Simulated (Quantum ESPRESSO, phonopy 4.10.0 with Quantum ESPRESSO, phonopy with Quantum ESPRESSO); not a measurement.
# WS2, 1 layer: phonons by finite displacements, part 2 of 2

How does WS2, 1 layer vibrate?

Quantum ESPRESSO 7.5; DFT PBEsol+D3(BJ), plane waves, GBRV ultrasoft pseudopotentials (first level; the others are named where they enter).

So far. Step 4 (Force constants by phonopy, Quantum ESPRESSO …): The lowest mode on the 3×3×1 mesh, acoustic ones at Γ apart, lies at 110 cm⁻¹.

**7. From forces to phonons, Quantum ESPRESSO PBEsol+D2 (own cell) (continued)**

The phonon density of states has structure finer than the step of the table below, so its rows give means over 10 cm⁻¹, whole bins alone (the curve runs from -10 to 464 cm⁻¹). Peaks (cm⁻¹: height): S 348.0: 0.130, 404.6: 0.0471; W 130.2: 0.0523, 163.0: 0.0357, 348.0: 0.0163.

Phonopy on the run's constants, 21x21x1 mesh, Gaussian sigma 3.4 cm-1. Table of phonon density of states by wavenumber; means over each step; values in 1/cm⁻¹/cell:

| wavenumber (cm⁻¹) | S | W |
| --- | --- | --- |
| 0 | 1.8e-4 | 5.1e-4 |
| 10 | 4.6e-4 | 0.00129 |
| 20 | 9.5e-4 | 0.00262 |
| 30 | 0.00150 | 0.00412 |
| 40 | 0.00136 | 0.00366 |
| 50 | 0.00200 | 0.00550 |
| 60 | 0.00241 | 0.00658 |
| 70 | 0.00231 | 0.00637 |
| 80 | 0.00324 | 0.00929 |
| 90 | 0.00350 | 0.0102 |
| 100 | 0.00415 | 0.0129 |
| 110 | 0.00489 | 0.0158 |
| 120 | 0.00728 | 0.0264 |
| 130 | 0.0102 | 0.0458 |
| 140 | 0.00633 | 0.0279 |
| 150 | 0.00240 | 0.0139 |
| 160 | 0.00465 | 0.0280 |
| 170 | 0.00322 | 0.0170 |
| 180 | 2.1e-4 | 9.5e-4 |
| 190 | 0 | 9.5e-7 |
| 200 | 0 | 0 |
| 210 | 0 | 0 |
| 220 | 0 | 0 |
| 230 | 0 | 0 |
| 240 | 0 | 0 |
| 250 | 0 | 0 |
| 260 | 0 | 0 |
| 270 | 0 | 0 |
| 280 | 2.7e-6 | 0 |
| 290 | 0.00227 | 2.6e-6 |
| 300 | 0.0171 | 5.1e-5 |
| 310 | 0.0249 | 1.8e-4 |
| 320 | 0.0346 | 4.0e-4 |
| 330 | 0.0311 | 7.8e-4 |
| 340 | 0.0635 | 0.00649 |
| 350 | 0.114 | 0.0155 |
| 360 | 0.0839 | 0.0112 |
| 370 | 0.0404 | 0.00790 |
| 380 | 0.00891 | 0.00254 |
| 390 | 0.0126 | 0.00252 |
| 400 | 0.0397 | 0.00529 |
| 410 | 0.0412 | 0.00443 |
| 420 | 0.0182 | 0.00194 |
| 430 | 0.00389 | 0.00125 |
| 440 | 0.00205 | 7.0e-4 |
| 450 | 1.1e-4 | 3.9e-5 |

Harmonic thermodynamic functions per atom, summed by phonopy over a mesh off the zone centre; melting is ignored. Thermodynamic functions:

| T (K) | F_vib (meV/atom) | S (J/mol-atom/K) | C_V (J/mol-atom/K) |
| --- | --- | --- | --- |
| 0 | 51.9 | 0 | 0 |
| 50 | 51.55 | 1.982 | 3.63 |
| 100 | 49.48 | 6.154 | 9.112 |
| 200 | 38.25 | 15.44 | 17.6 |
| 300 | 18 | 23.34 | 21.12 |
| 400 | -9.58 | 29.66 | 22.66 |
| 500 | -43.07 | 34.81 | 23.44 |
| 600 | -81.45 | 39.12 | 23.89 |
| 700 | -124 | 42.83 | 24.16 |
| 800 | -170.1 | 46.07 | 24.34 |
| 900 | -219.3 | 48.94 | 24.46 |
| 1000 | -271.4 | 51.52 | 24.55 |

The highest optical mode at Γ goes from 442.9 cm⁻¹ in the first level to 441.1 cm⁻¹, in a cell 1.1 % larger.

**8. Side by side: Quantum ESPRESSO PBEsol+D3(BJ) GBRV ultrasoft 40 (own cell) and Quantum ESPRESSO PBEsol+D2 GBRV ultrasoft 40 (own cell)**

Modes are matched by rank at each shared wavevector, so modes of unlike symmetry can be paired where their order differs.

Worked out from the results:

```yaml
root_mean_square_difference: 6.45 cm⁻¹
largest_difference: 15.42 cm⁻¹
root_mean_square_difference_on_the_path: 6.5 cm⁻¹
largest_difference_on_the_path: 15.6 cm⁻¹
```

The 12 of 24 modes that differ most. Frequencies side by side:

| q (reciprocal lattice) | mode | Quantum ESPRESSO PBEsol+D3(BJ) GBRV ultrasoft 40 (own cell) (cm⁻¹) | Quantum ESPRESSO PBEsol+D2 GBRV ultrasoft 40 (own cell) (cm⁻¹) |
| --- | --- | --- | --- |
| 0.3333 0 0 | 2 | 118.4 | 109.6 |
| 0.3333 0 0 | 3 | 168.1 | 154.4 |
| 0.3333 0 0 | 5 | 350.1 | 345.7 |
| 0.3333 0 0 | 6 | 352.9 | 347.7 |
| 0.3333 0 0 | 7 | 363.5 | 358.7 |
| 0.3333 0.3333 0 | 1 | 145.8 | 130.4 |
| 0.3333 0.3333 0 | 2 | 149.1 | 143.6 |
| 0.3333 0.3333 0 | 3 | 186.4 | 173.7 |
| 0.3333 0.3333 0 | 5 | 354.2 | 348.9 |
| 0.3333 0.3333 0 | 6 | 357.1 | 351.6 |
| 0.3333 0.3333 0 | 7 | 363.6 | 358.1 |
| 0.3333 0.3333 0 | 8 | 367.9 | 361.3 |

Lines: Quantum ESPRESSO PBEsol+D3(BJ) GBRV ultrasoft 40 (own cell). Phonon branches along the path, in cm⁻¹:

| point | branch 1 | branch 2 | branch 3 | branch 4 | branch 5 | branch 6 | branch 7 | branch 8 | branch 9 |
| --- | --- | --- | --- | --- | --- | --- | --- | --- | --- |
| Γ | 0 | 0 | 0 | 298 | 298 | 359 | 359 | 419 | 443 |
| halfway | 79 | 97 | 145 | 312 | 338 | 354 | 359 | 402 | 416 |
| M | 136 | 143 | 181 | 327 | 346 | 350 | 372 | 375 | 406 |
| halfway | 145 | 145 | 180 | 339 | 347 | 351 | 370 | 372 | 401 |
| K | 146 | 149 | 186 | 343 | 354 | 357 | 364 | 368 | 396 |
| halfway | 93 | 113 | 154 | 319 | 344 | 355 | 358 | 392 | 413 |
| Γ | 0 | 0 | 0 | 298 | 298 | 359 | 359 | 419 | 443 |

The same for Quantum ESPRESSO PBEsol+D2 GBRV ultrasoft 40 (own cell):

| point | branch 1 | branch 2 | branch 3 | branch 4 | branch 5 | branch 6 | branch 7 | branch 8 | branch 9 |
| --- | --- | --- | --- | --- | --- | --- | --- | --- | --- |
| Γ | 0 | 0 | 0 | 296 | 296 | 357 | 357 | 418 | 441 |
| M | 127 | 138 | 165 | 323 | 341 | 345 | 366 | 370 | 403 |
| K | 130 | 144 | 174 | 338 | 349 | 352 | 358 | 361 | 394 |
| Γ | 0 | 0 | 0 | 296 | 296 | 357 | 357 | 418 | 441 |

Differences on the mesh leave out the acoustic modes at Γ and count each listed wavevector once.

The largest difference on the solved modes is 15.4 cm⁻¹, 3.5 % of the first level's highest frequency, between 146 and 130 cm⁻¹ as paired by rank.

**9. All levels side by side**

Results and cost are set side by side.

No LO-TO term in any row. Ladder, by row:

| level | volume (Å³/atom) | highest (cm⁻¹) | mean (cm⁻¹) | softest on the mesh (cm⁻¹) | zero-point energy (eV/cell) | CPU time (s) | supercell |
| --- | --- | --- | --- | --- | --- | --- | --- |
| Quantum ESPRESSO PBEsol+D3(BJ) GBRV ultrasoft 40 (own cell) | 51.14 | 442.9 | 284.8 | 110.4 | 0.1588 | 12462 | 3x3x1 |
| Quantum ESPRESSO PBEsol+D2 GBRV ultrasoft 40 (own cell) | 51.68 | 441.1 | 279.1 | 106.5 | 0.1557 | 12832 | 3x3x1 |

The highest mode spans 441.1 to 442.9 cm⁻¹ over the rows.

**10. Outcome**

```
space group after relaxation                                                     : P-6m2
highest optical zone-centre mode (no LO-TO term) (first level)                   : 442.9 cm⁻¹
lowest mode on the q mesh (acoustic ones at the zone centre apart) (first level) : 110.4 cm⁻¹
zero-point energy per atom (first level)                                         : 52.9 meV
heat capacity at 300 K (first level)                                             : 21.0 J/(mol atoms K)
highest frequency, Quantum ESPRESSO PBEsol+D3(BJ) GBRV ultrasoft 40 (own cell)   : 442.9 cm⁻¹
highest frequency, Quantum ESPRESSO PBEsol+D2 GBRV ultrasoft 40 (own cell)       : 441.1 cm⁻¹
```

Each in its own relaxed cell, Quantum ESPRESSO PBEsol+D2 GBRV ultrasoft 40 misses Quantum ESPRESSO PBEsol+D3(BJ) GBRV ultrasoft 40 by 1.5 % of its highest frequency (root mean square). With Quantum ESPRESSO PBEsol+D3(BJ), WS2 is stable on the wavevectors solved, and its spectrum reaches 443 cm⁻¹. Where modes are paired by rank, a crossing of modes can hide larger changes than these shares show. These are harmonic frequencies at zero temperature: anharmonic shifts and linewidths and thermal expansion are left out. Spin-orbit coupling is left out, which can matter for the heavy elements here. The sheet is repeated along c with vacuum between and no cut of the Coulomb interaction; the bending branch near Γ is rough. The cell holds a single layer. Volumes include the vacuum, so their changes are changes of area.

Simulated data, not a measurement (program: phonopy 4.10.0 with Quantum ESPRESSO).

Measured cost of this study's runs, whether or not they are used above (Quantum ESPRESSO, WS2), all on 8 threads of Arm Neoverse V1, shared host:

| run | level | atoms | k-mesh | supercell | wall time |
| --- | --- | --- | --- | --- | --- |
| relax cell and atoms | PBEsol+D3(BJ) | 3 | 9×9×1 | – | 97 s |
| forces on displaced supercells | PBEsol+D3(BJ) | 3 in the unit cell | 3×3×1 | 3×3×1 | 24 min |
| forces on displaced supercells | PBEsol+D2 | 3 in the unit cell | 3×3×1 | 3×3×1 | 25 min |

[Host names and launcher messages were left out of these logs when they were recorded.]

[Logs are printed without paths, hosts, clocks, repeated set-up lines and the standing remarks that a program may print on its own settings, such as how far it seeks lower states.]

[Hosts, paths, dates, database ids (printed as entryN), source tags and the programs' standing remarks are cut or masked in the printed files.]
